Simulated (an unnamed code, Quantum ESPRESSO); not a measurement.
# honeycomb SnS, 2 layers, AB' stacking: response to a perpendicular field, part 3 of 6

How does honeycomb SnS, 2 layers, AB' stacking respond to a gate-like field without added charge?

Quantum ESPRESSO 7.5; plane-wave DFT, PBE, GBRV ultrasoft pseudopotentials; geometry and cross-check by the unnamed code with PAW datasets.

So far. Step 3 (Ground state: no field): The run needed 28 iterations to bring the estimated error under 1e-09 Ry; the largest force on any atom, held or free, is 0.09 eV/Å. Step 4 (Potential by pp.x): The vacuum is flat to 0.2 meV/Å, so its level is well defined. Inside the slab the curve depends on the local part of the pseudopotentials; only the vacuum level has a meaning of its own.

## Step 5: Band structure: no field

The density is frozen and the levels are solved along a path.

The input, f0.bands.in:

```
&control
  prefix = 'f0.bands'
  outdir = './out'
  pseudo_dir = './pseudo'
  calculation = 'bands'
  tefield = .true.
  dipfield = .true.
/
&system
  ibrav = 0
  nat = 4
  ntyp = 2
  ecutwfc = 40
  ecutrho = 200
  occupations = 'smearing'
  smearing = 'fd'
  degauss = 0.004
  edir = 3
  emaxpos = 0.97
  eopreg = 0.04
  eamp = 0.0
  nbnd = 26
/
&electrons
  conv_thr = 1e-07
  mixing_beta = 0.4
  electron_maxstep = 120
  mixing_mode = 'local-TF'
/
ATOMIC_SPECIES
  S   32.0600  s_pbe_v1.4.uspp.F.UPF
  Sn  118.7100  sn_pbe_v1.4.uspp.F.UPF
CELL_PARAMETERS angstrom
  3.73292319772542 0.00000000000000 -0.00000000000000
  -1.86646159886271 3.23280631960645 -0.00000000000000
  -0.00000000000000 -0.00000000000000 23.22000000000000
ATOMIC_POSITIONS crystal
  S   0.666666666667 0.333333333333 0.372253343987
  Sn  0.333333333333 0.666666666667 0.435110463538
  S   0.666666666667 0.333333333333 0.564579380667
  Sn  -0.000000000000 -0.000000000000 0.628056811809
K_POINTS crystal_b
4
  0.0000000000 0.0000000000 0.0000000000 14
  0.5000000000 0.0000000000 0.0000000000 14
  0.3333333333 0.3333333333 0.0000000000 14
  0.0000000000 0.0000000000 0.0000000000 1
```

Launch:

```
> cp -r out/f0.save out/f0.bands.save
> cp out/f0.xml out/f0.bands.xml
> OMP_NUM_THREADS=1 mpirun -n 4 pw.x -nk 4 -in f0.bands.in > f0.bands.out
```

Output:

```text
[banner, memory and clock lines left out]
Program PWSCF v.7.5 starts

          URL

     Presently no symmetry can be used with electric field

     Atomic positions and unit cell read from directory:
     ./out/f0.bands.save/

     G-vector sticks info

     bravais-lattice index     =            0
     lattice parameter (alat)  =       7.0542  a.u.
     unit-cell volume          =    1890.9827 (a.u.)^3
     number of atoms/cell      =            4
     number of atomic types    =            2
     number of electrons       =        40.00
     number of Kohn-Sham states=           26
     kinetic-energy cutoff     =      40.0000  Ry
     charge density cutoff     =     200.0000  Ry
     Exchange-correlation=  SLA  PW   PBX  PBC
                           (   1   4   3   4   0   0   0)

     celldm(1)=   7.054202  celldm(2)=   0.000000  celldm(3)=   0.000000
     celldm(4)=   0.000000  celldm(5)=   0.000000  celldm(6)=   0.000000

     crystal axes: (cart. coord. in units of alat)
               a(1) = (   1.000000   0.000000  -0.000000 )
               a(2) = (  -0.500000   0.866025  -0.000000 )
               a(3) = (  -0.000000  -0.000000   6.220326 )

     reciprocal axes: (cart. coord. in units 2 pi/alat)
               b(1) = (  1.000000  0.577350  0.000000 )
               b(2) = (  0.000000  1.154701  0.000000 )
               b(3) = (  0.000000  0.000000  0.160763 )

     PseudoPot. # 1 for S  read from file:
     ./pseudo/s_pbe_v1.4.uspp.F.UPF
     Pseudo is Ultrasoft + core correction, Zval =  6.0
     Generated by new atomic code, or converted to UPF format
     Using radial grid of  907 points,  6 beta functions with:
                l(1) =   0
                l(2) =   0
                l(3) =   1
                l(4) =   1
                l(5) =   2
                l(6) =   2
     Q(r) pseudized with  8 coefficients,  rinner =    1.300   1.300   1.300
                                                       1.300   1.300

     PseudoPot. # 2 for Sn read from file:
     ./pseudo/sn_pbe_v1.4.uspp.F.UPF
     Pseudo is Ultrasoft + core correction, Zval = 14.0
     Generated by new atomic code, or converted to UPF format
     Using radial grid of  891 points,  6 beta functions with:
                l(1) =   0
                l(2) =   0
                l(3) =   1
                l(4) =   1
                l(5) =   2
                l(6) =   2
     Q(r) pseudized with  8 coefficients,  rinner =    1.350   1.350   1.350
                                                       1.350   1.350

     atomic species   valence    mass     pseudopotential
     S                 6.00    32.06000     S ( 1.00)
     Sn               14.00   118.71000     Sn( 1.00)

     No symmetry found

   Cartesian axes

     site n.     atom                  positions (alat units)
         1        S      tau(   1) = (   0.5000000   0.2886751   2.3155372  )
         2        Sn     tau(   2) = (  -0.0000000   0.5773503   2.7065290  )
         3        S      tau(   3) = (   0.5000000   0.2886751   3.5118679  )
         4        Sn     tau(   4) = (   0.0000000  -0.0000000   3.9067182  )

     number of k points=    43  Fermi-Dirac smearing, width (Ry)=  0.0040
                       cart. coord. in units 2pi/alat
        k(    1) = (   0.0000000   0.0000000   0.0000000), wk =   0.0465116
        k(    2) = (   0.0357143   0.0206197   0.0000000), wk =   0.0465116
        k(    3) = (   0.0714286   0.0412393   0.0000000), wk =   0.0465116
        k(    4) = (   0.1071429   0.0618590   0.0000000), wk =   0.0465116
        k(    5) = (   0.1428571   0.0824786   0.0000000), wk =   0.0465116
        k(    6) = (   0.1785714   0.1030983   0.0000000), wk =   0.0465116
        k(    7) = (   0.2142857   0.1237179   0.0000000), wk =   0.0465116
        k(    8) = (   0.2500000   0.1443376   0.0000000), wk =   0.0465116
        k(    9) = (   0.2857143   0.1649572   0.0000000), wk =   0.0465116
        k(   10) = (   0.3214286   0.1855769   0.0000000), wk =   0.0465116
        k(   11) = (   0.3571429   0.2061965   0.0000000), wk =   0.0465116
        k(   12) = (   0.3928571   0.2268162   0.0000000), wk =   0.0465116
        k(   13) = (   0.4285714   0.2474358   0.0000000), wk =   0.0465116
        k(   14) = (   0.4642857   0.2680555   0.0000000), wk =   0.0465116
        k(   15) = (   0.5000000   0.2886751   0.0000000), wk =   0.0465116
        k(   16) = (   0.4880952   0.3092948   0.0000000), wk =   0.0465116
        k(   17) = (   0.4761905   0.3299144   0.0000000), wk =   0.0465116
        k(   18) = (   0.4642857   0.3505341   0.0000000), wk =   0.0465116
        k(   19) = (   0.4523810   0.3711537   0.0000000), wk =   0.0465116
        k(   20) = (   0.4404762   0.3917734   0.0000000), wk =   0.0465116
        k(   21) = (   0.4285714   0.4123930   0.0000000), wk =   0.0465116
        k(   22) = (   0.4166667   0.4330127   0.0000000), wk =   0.0465116
        k(   23) = (   0.4047619   0.4536324   0.0000000), wk =   0.0465116
        k(   24) = (   0.3928571   0.4742520   0.0000000), wk =   0.0465116
        k(   25) = (   0.3809524   0.4948717   0.0000000), wk =   0.0465116
        k(   26) = (   0.3690476   0.5154913   0.0000000), wk =   0.0465116
        k(   27) = (   0.3571429   0.5361110   0.0000000), wk =   0.0465116
        k(   28) = (   0.3452381   0.5567306   0.0000000), wk =   0.0465116
        k(   29) = (   0.3333333   0.5773503   0.0000000), wk =   0.0465116
        k(   30) = (   0.3095238   0.5361110   0.0000000), wk =   0.0465116
        k(   31) = (   0.2857143   0.4948717   0.0000000), wk =   0.0465116
        k(   32) = (   0.2619048   0.4536324   0.0000000), wk =   0.0465116
        k(   33) = (   0.2380952   0.4123930   0.0000000), wk =   0.0465116
        k(   34) = (   0.2142857   0.3711537   0.0000000), wk =   0.0465116
        k(   35) = (   0.1904762   0.3299144   0.0000000), wk =   0.0465116
        k(   36) = (   0.1666667   0.2886751   0.0000000), wk =   0.0465116
        k(   37) = (   0.1428571   0.2474358   0.0000000), wk =   0.0465116
        k(   38) = (   0.1190476   0.2061965   0.0000000), wk =   0.0465116
        k(   39) = (   0.0952381   0.1649572   0.0000000), wk =   0.0465116
        k(   40) = (   0.0714286   0.1237179   0.0000000), wk =   0.0465116
        k(   41) = (   0.0476190   0.0824786   0.0000000), wk =   0.0465116
        k(   42) = (   0.0238095   0.0412393   0.0000000), wk =   0.0465116
        k(   43) = (   0.0000000   0.0000000   0.0000000), wk =   0.0465116

     Dense  grid:    90185 G-vectors     FFT dimensions: (  32,  32, 200)

     Smooth grid:    64599 G-vectors     FFT dimensions: (  30,  30, 180)

[...]
k = 0.4643 0.3505 0.0000 (  8124 PWs)   bands (ev):

   -22.2787 -22.1994 -22.1901 -22.1608 -22.1183 -21.3734 -21.2935 -21.2854
   -21.2557 -21.2143 -13.3332 -12.3538  -8.1010  -7.1633  -4.7688  -3.8555
    -3.4757  -2.7820  -2.6468  -1.4032   0.2615   1.5846   2.3846   3.0208
     3.8298   4.2530

          k = 0.4524 0.3712 0.0000 (  8104 PWs)   bands (ev):

   -22.2768 -22.2012 -22.1892 -22.1617 -22.1184 -21.3716 -21.2952 -21.2845
   -21.2566 -21.2144 -13.3202 -12.3406  -8.0850  -7.1501  -4.7675  -3.9814
    -3.4871  -2.8677  -2.6357  -1.3899   0.3346   1.6241   2.4775   2.9127
     3.9483   4.0975

          k = 0.4405 0.3918 0.0000 (  8107 PWs)   bands (ev):

   -22.2745 -22.2031 -22.1882 -22.1627 -22.1185 -21.3693 -21.2971 -21.2835
   -21.2576 -21.2144 -13.3042 -12.3245  -8.0657  -7.1343  -4.7751  -4.1067
    -3.5273  -2.9508  -2.6112  -1.3794   0.4100   1.6305   2.6002   2.8227
     3.9328   4.0880

          k = 0.4286 0.4124 0.0000 (  8093 PWs)   bands (ev):

   -22.2719 -22.2053 -22.1872 -22.1639 -22.1185 -21.3667 -21.2993 -21.2824
   -21.2588 -21.2145 -13.2858 -12.3058  -8.0438  -7.1168  -4.8017  -4.2143
    -3.6046  -3.0055  -2.5816  -1.3740   0.4794   1.5999   2.7212   2.7656
     3.8150   4.2156

          k = 0.4167 0.4330 0.0000 (  8105 PWs)   bands (ev):

   -22.2690 -22.2076 -22.1860 -22.1652 -22.1186 -21.3639 -21.3015 -21.2813
   -21.2602 -21.2146 -13.2656 -12.2854  -8.0206  -7.0989  -4.8570  -4.2879
    -3.7138  -3.0266  -2.5496  -1.3757   0.5361   1.5460   2.6306   2.9213
     3.7433   4.3439

          k = 0.4048 0.4536 0.0000 (  8117 PWs)   bands (ev):

   -22.2661 -22.2100 -22.1848 -22.1667 -22.1186 -21.3610 -21.3038 -21.2801
   -21.2617 -21.2147 -13.2445 -12.2641  -7.9973  -7.0816  -4.9404  -4.3232
    -3.8381  -3.0229  -2.5171  -1.3857   0.5754   1.4892   2.5044   3.0916
     3.7222   4.4598

          k = 0.3929 0.4743 0.0000 (  8109 PWs)   bands (ev):

   -22.2632 -22.2123 -22.1835 -22.1682 -22.1187 -21.3582 -21.3061 -21.2787
   -21.2632 -21.2147 -13.2234 -12.2427  -7.9754  -7.0662  -5.0382  -4.3306
    -3.9608  -3.0049  -2.4858  -1.4043   0.5960   1.4447   2.3618   3.2534
     3.7384   4.5506

          k = 0.3810 0.4949 0.0000 (  8101 PWs)   bands (ev):

   -22.2605 -22.2144 -22.1822 -22.1698 -22.1187 -21.3555 -21.3081 -21.2774
   -21.2649 -21.2148 -13.2035 -12.2225  -7.9564  -7.0538  -5.1344  -4.3260
    -4.0672  -2.9802  -2.4577  -1.4303   0.6009   1.4181   2.2196   3.3972
     3.7732   4.6083

          k = 0.3690 0.5155 0.0000 (  8101 PWs)   bands (ev):

   -22.2582 -22.2162 -22.1808 -22.1714 -22.1187 -21.3533 -21.3099 -21.2759
   -21.2665 -21.2148 -13.1857 -12.2046  -7.9416  -7.0449  -5.2177  -4.3263
    -4.1423  -2.9542  -2.4348  -1.4602   0.5969   1.4055   2.0947   3.5182
     3.8085   4.6347

          k = 0.3571 0.5361 0.0000 (  8119 PWs)   bands (ev):

   -22.2564 -22.2176 -22.1794 -22.1730 -22.1187 -21.3516 -21.3112 -21.2745
   -21.2682 -21.2148 -13.1715 -12.1902  -7.9316  -7.0398  -5.2808  -4.3444
    -4.1747  -2.9313  -2.4190  -1.4886   0.5905   1.3988   2.0006   3.6152
     3.8296   4.6403

          k = 0.3452 0.5567 0.0000 (  8131 PWs)   bands (ev):

   -22.2553 -22.2185 -22.1781 -22.1745 -22.1187 -21.3506 -21.3120 -21.2731
   -21.2697 -21.2148 -13.1621 -12.1806  -7.9265  -7.0377  -5.3199  -4.3684
    -4.1785  -2.9152  -2.4108  -1.5094   0.5858   1.3925   1.9457   3.6870
     3.8289   4.6379

          k = 0.3333 0.5774 0.0000 (  8127 PWs)   bands (ev):

   -22.2550 -22.2187 -22.1773 -22.1753 -22.1187 -21.3502 -21.3123 -21.2721
   -21.2707 -21.2148 -13.1586 -12.1771  -7.9252  -7.0373  -5.3330  -4.3786
    -4.1767  -2.9093  -2.4089  -1.5170   0.5841   1.3887   1.9290   3.7192
     3.8194   4.6363

          k = 0.3095 0.5361 0.0000 (  8129 PWs)   bands (ev):

   -22.2561 -22.2179 -22.1792 -22.1732 -22.1188 -21.3513 -21.3115 -21.2742
   -21.2684 -21.2148 -13.1744 -12.1931  -7.9254  -7.0347  -5.2817  -4.3377
    -4.1924  -2.9365  -2.4063  -1.4853   0.5922   1.4192   1.9761   3.6119
     3.8541   4.6399

          k = 0.2857 0.4949 0.0000 (  8121 PWs)   bands (ev):

   -22.2586 -22.2165 -22.1811 -22.1706 -22.1192 -21.3536 -21.3101 -21.2763
   -21.2657 -21.2152 -13.2256 -12.2449  -7.9117  -7.0161  -5.1362  -4.3268
    -4.1426  -3.0188  -2.3735  -1.4012   0.6263   1.5225   2.0814   3.4315
     3.8682   4.6361

          k = 0.2619 0.4536 0.0000 (  8101 PWs)   bands (ev):

   -22.2611 -22.2154 -22.1824 -22.1681 -22.1202 -21.3561 -21.3091 -21.2776
   -21.2633 -21.2162 -13.3143 -12.3346  -7.8676  -6.9702  -4.9152  -4.4409
    -3.9328  -3.1421  -2.2988  -1.2894   0.6994   1.6802   2.2207   3.2536
     3.8520   4.6091

          k = 0.2381 0.4124 0.0000 (  8075 PWs)   bands (ev):

   -22.2631 -22.2154 -22.1826 -22.1658 -22.1220 -21.3579 -21.3092 -21.2779
   -21.2610 -21.2180 -13.4369 -12.4586  -7.7903  -6.8957  -4.6489  -4.5535
    -3.6587  -3.2776  -2.2038  -1.1700   0.8119   1.8673   2.3786   3.1123
     3.8246   4.5525

          k = 0.2143 0.3712 0.0000 (  8085 PWs)   bands (ev):

   -22.2643 -22.2168 -22.1817 -22.1637 -22.1250 -21.3589 -21.3106 -21.2770
   -21.2589 -21.2210 -13.5854 -12.6085  -7.6937  -6.8025  -4.6504  -4.3158
    -3.4154  -3.3245  -2.1222  -1.0512   0.9562   2.0670   2.5146   3.0517
     3.7974   4.4707

          k = 0.1905 0.3299 0.0000 (  8079 PWs)   bands (ev):

   -22.2644 -22.2197 -22.1797 -22.1617 -22.1288 -21.3589 -21.3135 -21.2750
   -21.2570 -21.2249 -13.7493 -12.7738  -7.6043  -6.7054  -4.6433  -3.9851
    -3.4616  -3.0097  -2.0812  -0.9327   1.1222   2.2460   2.6140   3.0769
     3.7949   4.3792

          k = 0.1667 0.2887 0.0000 (  8053 PWs)   bands (ev):

   -22.2637 -22.2239 -22.1765 -22.1599 -22.1335 -21.3580 -21.3176 -21.2719
   -21.2552 -21.2295 -13.9178 -12.9435  -7.5506  -6.6161  -4.5351  -3.6547
    -3.4340  -2.6832  -2.0897  -0.8177   1.2963   2.3569   2.7654   3.0786
     3.8646   4.2861

          k = 0.1429 0.2474 0.0000 (  8061 PWs)   bands (ev):

   -22.2624 -22.2291 -22.1726 -22.1583 -22.1385 -21.3565 -21.3228 -21.2681
   -21.2537 -21.2346 -14.0810 -13.1078  -7.5461  -6.5441  -4.3279  -3.3448
    -3.2985  -2.3762  -2.1379  -0.7184   1.4593   2.4314   2.9234   3.0783
     3.9278   4.2138

          k = 0.1190 0.2062 0.0000 (  8041 PWs)   bands (ev):

   -22.2607 -22.2349 -22.1683 -22.1569 -22.1435 -21.3546 -21.3286 -21.2638
   -21.2523 -21.2396 -14.2310 -13.2587  -7.5823  -6.4981  -4.0378  -3.0757
    -3.0518  -2.2068  -2.1050  -0.6500   1.5763   2.4804   2.9903   3.2289
     3.8326   4.0689

          k = 0.0952 0.1650 0.0000 (  8033 PWs)   bands (ev):

   -22.2588 -22.2408 -22.1640 -22.1557 -22.1480 -21.3526 -21.3344 -21.2596
   -21.2512 -21.2442 -14.3613 -13.3898  -7.6399  -6.4799  -3.6873  -2.8476
    -2.7352  -2.2722  -1.8813  -0.6222   1.5741   2.5323   3.1108   3.3747
     3.7047   3.8791

          k = 0.0714 0.1237 0.0000 (  8017 PWs)   bands (ev):

   -22.2570 -22.2462 -22.1602 -22.1548 -22.1517 -21.3508 -21.3398 -21.2558
   -21.2503 -21.2478 -14.4671 -13.4962  -7.7005  -6.4820  -3.3082  -2.6754
    -2.4643  -2.2345  -1.7103  -0.6359   1.4141   2.6239   3.1472   3.4649
     3.6486   3.8395

          k = 0.0476 0.0825 0.0000 (  8009 PWs)   bands (ev):

   -22.2556 -22.2505 -22.1575 -22.1543 -22.1540 -21.3492 -21.3441 -21.2534
   -21.2501 -21.2495 -14.5450 -13.5745  -7.7514  -6.4932  -2.9481  -2.5568
    -2.4538  -1.9213  -1.5920  -0.6854   1.1712   2.5818   3.2488   3.4118
     3.5779   4.0997

          k = 0.0238 0.0412 0.0000 (  8037 PWs)   bands (ev):

   -22.2546 -22.2533 -22.1573 -22.1541 -22.1538 -21.3483 -21.3469 -21.2536
   -21.2496 -21.2492 -14.5927 -13.6223  -7.7848  -6.5039  -2.6805  -2.4880
    -2.4718  -1.6254  -1.5231  -0.7541   0.9524   2.4434   3.3401   3.4309
     3.5308   4.3666

          k = 0.0000 0.0000 0.0000 (  8027 PWs)   bands (ev):

   -22.2543 -22.2543 -22.1576 -22.1537 -22.1537 -21.3479 -21.3479 -21.2540
   -21.2491 -21.2491 -14.6087 -13.6384  -7.7963  -6.5082  -2.5904  -2.4655
    -2.4655  -1.5006  -1.5006  -0.7931   0.8622   2.3789   3.3126   3.5141
     3.5141   4.4784

     XML data file, pseudopotentials, collected wavefunctions

[key lines of the parts left out:]
Dipole field          0.0017 Ry au,
```

This step gave:

```
valence top, on the run's zero       : -0.6222 eV
conduction bottom, on the run's zero : 0.1439 eV
gap by band count                    : 0.7661 eV
```

Band numbers count within the set of bands kept for display. Electronic bands along the path, in eV, zero at the highest filled level of the SCF mesh; v1 is the highest filled band, c1 the lowest empty one:

| point | v4 | v3 | v2 | v1 | c1 | c2 | c3 | c4 |
| --- | --- | --- | --- | --- | --- | --- | --- | --- |
| Γ | -1.84 | -0.88 | -0.88 | -0.17 | 1.49 | 3.00 | 3.94 | 4.14 |
| halfway | -2.42 | -1.53 | -1.46 | -0.18 | 1.73 | 2.60 | 3.40 | 4.26 |
| M | -2.90 | -2.11 | -1.93 | -0.81 | 0.77 | 2.10 | 2.89 | 3.96 |
| halfway | -3.09 | -2.40 | -1.93 | -0.75 | 1.16 | 2.17 | 3.25 | 3.55 |
| K | -3.55 | -2.28 | -1.78 | -0.89 | 1.21 | 2.01 | 2.55 | 4.34 |
| halfway | -2.81 | -2.06 | -1.47 | -0.19 | 1.92 | 2.98 | 3.39 | 3.70 |
| Γ | -1.84 | -0.88 | -0.88 | -0.17 | 1.49 | 3.00 | 3.94 | 4.14 |

Along this path the valence top lies between K and Γ and the conduction bottom at M.

## Step 6: Ground state: field 0.1 V/Å

eamp is the field in Hartree atomic units (1 a.u. = 51.42 V/Å). With dipfield on, it is the field in the vacuum beside an isolated sheet. The run starts from the density of the one before.

The input, f1.in:

```
&control
  prefix = 'f1'
  outdir = './out'
  pseudo_dir = './pseudo'
  calculation = 'scf'
  tprnfor = .true.
  tefield = .true.
  dipfield = .true.
/
&system
  ibrav = 0
  nat = 4
  ntyp = 2
  ecutwfc = 40
  ecutrho = 200
  occupations = 'smearing'
  smearing = 'fd'
  degauss = 0.004
  edir = 3
  emaxpos = 0.97
  eopreg = 0.04
  eamp = 0.00194469
/
&electrons
  conv_thr = 1e-09
  mixing_beta = 0.4
  electron_maxstep = 120
  mixing_mode = 'plain'
  startingpot = 'file'
/
ATOMIC_SPECIES
  S   32.0600  s_pbe_v1.4.uspp.F.UPF
  Sn  118.7100  sn_pbe_v1.4.uspp.F.UPF
CELL_PARAMETERS angstrom
  3.73292319772542 0.00000000000000 -0.00000000000000
  -1.86646159886271 3.23280631960645 -0.00000000000000
  -0.00000000000000 -0.00000000000000 23.22000000000000
ATOMIC_POSITIONS crystal
  S   0.666666666667 0.333333333333 0.372253343987
  Sn  0.333333333333 0.666666666667 0.435110463538
  S   0.666666666667 0.333333333333 0.564579380667
  Sn  -0.000000000000 -0.000000000000 0.628056811809
K_POINTS automatic
  12 12 1 0 0 0
```

Launch:

```
> cp -r out/f0.save out/f1.save
> OMP_NUM_THREADS=1 mpirun -n 4 pw.x -nk 4 -in f1.in > f1.out
```

Output:

```text
[banner, memory and clock lines left out]
Program PWSCF v.7.5 starts
[...]
number of electrons       =        40.00
     number of Kohn-Sham states=           24
     kinetic-energy cutoff     =      40.0000  Ry
     charge density cutoff     =     200.0000  Ry
[...]
number of k points=    74  Fermi-Dirac smearing, width (Ry)=  0.0040
[...]
Dense  grid:    90185 G-vectors     FFT dimensions: (  32,  32, 200)
[...]
The initial density is read from file :
[...]
negative rho (up, down):  5.280E-05 0.000E+00
[...]
Starting wfcs are   26 randomized atomic wfcs
[...]
negative rho (up, down):  5.289E-05 0.000E+00
[...]
estimated scf accuracy    <       0.01353085 Ry
[...]
negative rho (up, down):  5.247E-05 0.000E+00
[...]
estimated scf accuracy    <       0.26069203 Ry
[...]
negative rho (up, down):  5.255E-05 0.000E+00
[...]
estimated scf accuracy    <       0.00107422 Ry
[...]
negative rho (up, down):  5.273E-05 0.000E+00
[...]
estimated scf accuracy    <       0.00065658 Ry
[...]
negative rho (up, down):  5.286E-05 0.000E+00
[...]
estimated scf accuracy    <       0.00019483 Ry
[...]
negative rho (up, down):  5.298E-05 0.000E+00
[...]
estimated scf accuracy    <       0.00006414 Ry
[...]
negative rho (up, down):  5.310E-05 0.000E+00
[...]
estimated scf accuracy    <       0.00001478 Ry
[...]
negative rho (up, down):  5.316E-05 0.000E+00
[...]
estimated scf accuracy    <       0.00000522 Ry
[...]
negative rho (up, down):  5.317E-05 0.000E+00
[...]
estimated scf accuracy    <       0.00000002 Ry
[...]
negative rho (up, down):  5.318E-05 0.000E+00
[...]
estimated scf accuracy    <       0.00000003 Ry
[...]
negative rho (up, down):  5.318E-05 0.000E+00
[...]
estimated scf accuracy    <          8.1E-09 Ry
[...]
negative rho (up, down):  5.318E-05 0.000E+00
[...]
Computed dipole along edir(3) :
        Dipole                0.3562 Ry au,          0.9053 Debye
        Dipole field          0.0024 Ry au,
        E field amplitude [Ha a.u.]:  1.9447E-03
        Potential amp.       -0.0356 Ry
        Total length         42.1243 bohr
[...]
the Fermi energy is    -0.1681 ev
!    total energy              =    -366.76892421 Ry
     estimated scf accuracy    <          9.7E-10 Ry
     smearing contrib. (-TS)   =      -0.00000559 Ry
     internal energy E=F+TS    =    -366.76891862 Ry
[...]
one-electron contribution =   -1565.12680928 Ry
     hartree contribution      =     794.86421232 Ry
     xc contribution           =    -102.78688217 Ry
     ewald contribution        =     506.28110278 Ry
     electric field correction =      -0.00054227 Ry
     convergence has been achieved in  12 iterations
     negative rho (up, down):  5.318E-05 0.000E+00
[...]
Total force =     0.005545     Total SCF correction =     0.000072
[...]
```

Numbers from this step:

| Property | Result |
| --- | --- |
| free energy | -4990.1454 eV |
| Fermi energy | -0.1681 eV |
| dipole along the normal | 0.1885 e·Å |
| valence top, on the run's zero | -0.6054 eV |
| conduction bottom, on the run's zero | 0.1987 eV |
| gap by band count | 0.8042 eV |

The dipole goes from 0.1348 to 0.1885 e Å, 0.5363 e Å per V/Å.

(Continued in part 4 of 6.)

[Logs are printed without paths, hosts, clocks, repeated set-up lines and the standing remarks that a program may print on its own settings, such as how far it seeks lower states.]

[Hosts, paths, dates, database ids (printed as entryN), source tags and the programs' standing remarks are cut or masked in the printed files.]

[Maps of the electrostatic potential energy from the unnamed code leave out the sawtooth potential of an applied field or a dipole correction, so their vacuum need not be flat; planar profiles and work functions include it.]
